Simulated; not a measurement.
Entries from a set of simulations; values are calculated unless marked as measured.

```cif
data_te2pd
_symmetry_space_group_name_H-M 'P 1'
_symmetry_Int_Tables_number 1
_cell_length_a 4.0300
_cell_length_b 4.0300
_cell_length_c 32.2230
_cell_angle_alpha 90.000
_cell_angle_beta 90.000
_cell_angle_gamma 120.000
_cell_volume 453.22
loop_
_atom_site_label
_atom_site_type_symbol
_atom_site_fract_x
_atom_site_fract_y
_atom_site_fract_z
_atom_site_occupancy
Te1 Te 0.66667 0.33333 0.30426 1
Pd2 Pd 0.00000 0.00000 0.34518 1
Te3 Te 0.33333 0.66667 0.38595 1
Te4 Te 0.66667 0.33333 0.45857 1
Pd5 Pd 0.00000 0.00000 0.50000 1
Te6 Te 0.33333 0.66667 0.54142 1
Te7 Te 0.66667 0.33333 0.61405 1
Pd8 Pd 0.00000 0.00000 0.65483 1
Te9 Te 0.33333 0.66667 0.69574 1
_calc_subject 'Slab bands of 1T-PdTe2, 3 layers'
_calc_method 'plane-wave DFT, LDA, built-in PAW (and 2 further levels or steps)'
_calc_program 'unnamed code'
_calc_settings_of_one_run 'cutoff 420 eV, 12×12×1 k-mesh, smearing width 0.05 eV, surface 1T-PdTe2, 3 layers'
_calc_cost '5 runs, 62 min in all on 4 threads of Arm Neoverse N1, shared host (the runs of this entry)'
_calc_notes 'The program’s warnings: xc potential rough in thin density. The slab has an inversion centre, so with spin-orbit coupling every level stays doubly degenerate, and a Rashba splitting of one face can’t be read off as a split pair. The in-plane lattice is held at a typed value, so part of the relaxation answers the strain against the functional’s own lattice constant. Image-potential states are missing at this level, since the potential falls off too fast in the vacuum.'
_calc_work_function '4.88 eV'
_calc_surface_weighted_level_nearest_the_fermi_level_at_m '-2.38 eV'
```

[Logs are printed without paths, hosts, clocks, repeated set-up lines and the standing remarks that a program may print on its own settings, such as how far it seeks lower states.]

[Hosts, paths, dates, database ids (printed as entryN), source tags and the programs' standing remarks are cut or masked in the printed files.]

[Maps of the electrostatic potential energy from the program leave out the sawtooth potential of an applied field or a dipole correction, so their vacuum need not be flat; planar profiles and work functions include it.]
